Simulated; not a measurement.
# NaBe (hypothetical): electronic free energy of the static lattice less the lowest against volume, fitted and tested on a withheld row

System: NaBe (hypothetical), 1 Be and 1 Na in the cell, space group Pm-3m. From the study “NaBe (hypothetical, Pm-3m): phonons against volume”.

Method: DFT PBEsol, scalar-relativistic, plane waves, PAW. Settings shared by all rows: cutoff 420 eV, 12×12×12 k-mesh, Methfessel-Paxton occupations, smearing width 0.15 eV. Imaginary modes appear at V/V0 = 0.97, 0.985, 1, 1.015, 1.03 and 1.05, so too few stable volumes remain for a free-energy fit. In a metal soft modes also hang on the k-mesh and the smearing, which were not converged here.

Each row is one run; the cell is scaled evenly and the fractional positions agree within 0.0002.

Results; the value marked ? is withheld (times on 4 threads of Intel Xeon Platinum 8488C (Sapphire Rapids), shared host):

```
volume (Å³/atom)  electronic free energy of the static lattice less the lowest (meV/atom)    time
          18.307                                                                    1.120   0.4 s
           18.59                                                                        ?   0.4 s
          19.156                                                                    0.000  0.42 s
          19.439                                                                    0.989   0.4 s
          19.817                                                                    3.230  0.43 s
```

**Question.** What electronic free energy of the static lattice less the lowest should the row at volume = 18.59 Å³/atom hold? Fit a suitable law to the other rows.

**Law.** Energy against volume follows the Birch–Murnaghan form, which is a polynomial in the Eulerian strain: second order (which fixes B′ at 4), a parabola in t = (V/19.156)^(−2/3) − 1. In symbols, E = c0 + c1 t + c2 t², with electronic free energy of the static lattice less the lowest in meV/atom.

**Fit.** Least squares on 4 rows gives c0 = 0.0013212, c1 = -68.1609 and c2 = 3409.57.

```
volume (Å³/atom)           t  computed     fit  computed − fit
          18.307    0.030683     1.120  1.1199          0.0001
          19.156           0     0.000  0.0013         -0.0013
          19.439  -0.0097293     0.989  0.9872          0.0018
          19.817   -0.022362     3.230  3.2306         -0.0006
```

The slope vanishes at t = 0.009996, so the minimum lies at V = 19.156 × (1 + t)^(−3/2) = 18.87 Å³/atom. There B = V d²E/dV² = (4/9)(1 + t)² (d²E/dt²) / V = 26.2 GPa.

**Prediction.** At volume = 18.59 Å³/atom, t = 0.020196, so the law predicts 0.0154 meV/atom. The computed value is 0.012 meV/atom, 0.0034 below the prediction. The row lies between fitted rows, so this is an interpolation.

[Logs are printed without paths, hosts, clocks, repeated set-up lines and the standing remarks that a program may print on its own settings, such as how far it seeks lower states.]

[Hosts, paths, dates, database ids (printed as entryN), source tags and the programs' standing remarks are cut or masked in the printed files.]

[A step with changed settings may run another functional than the one named; its input shows which.]
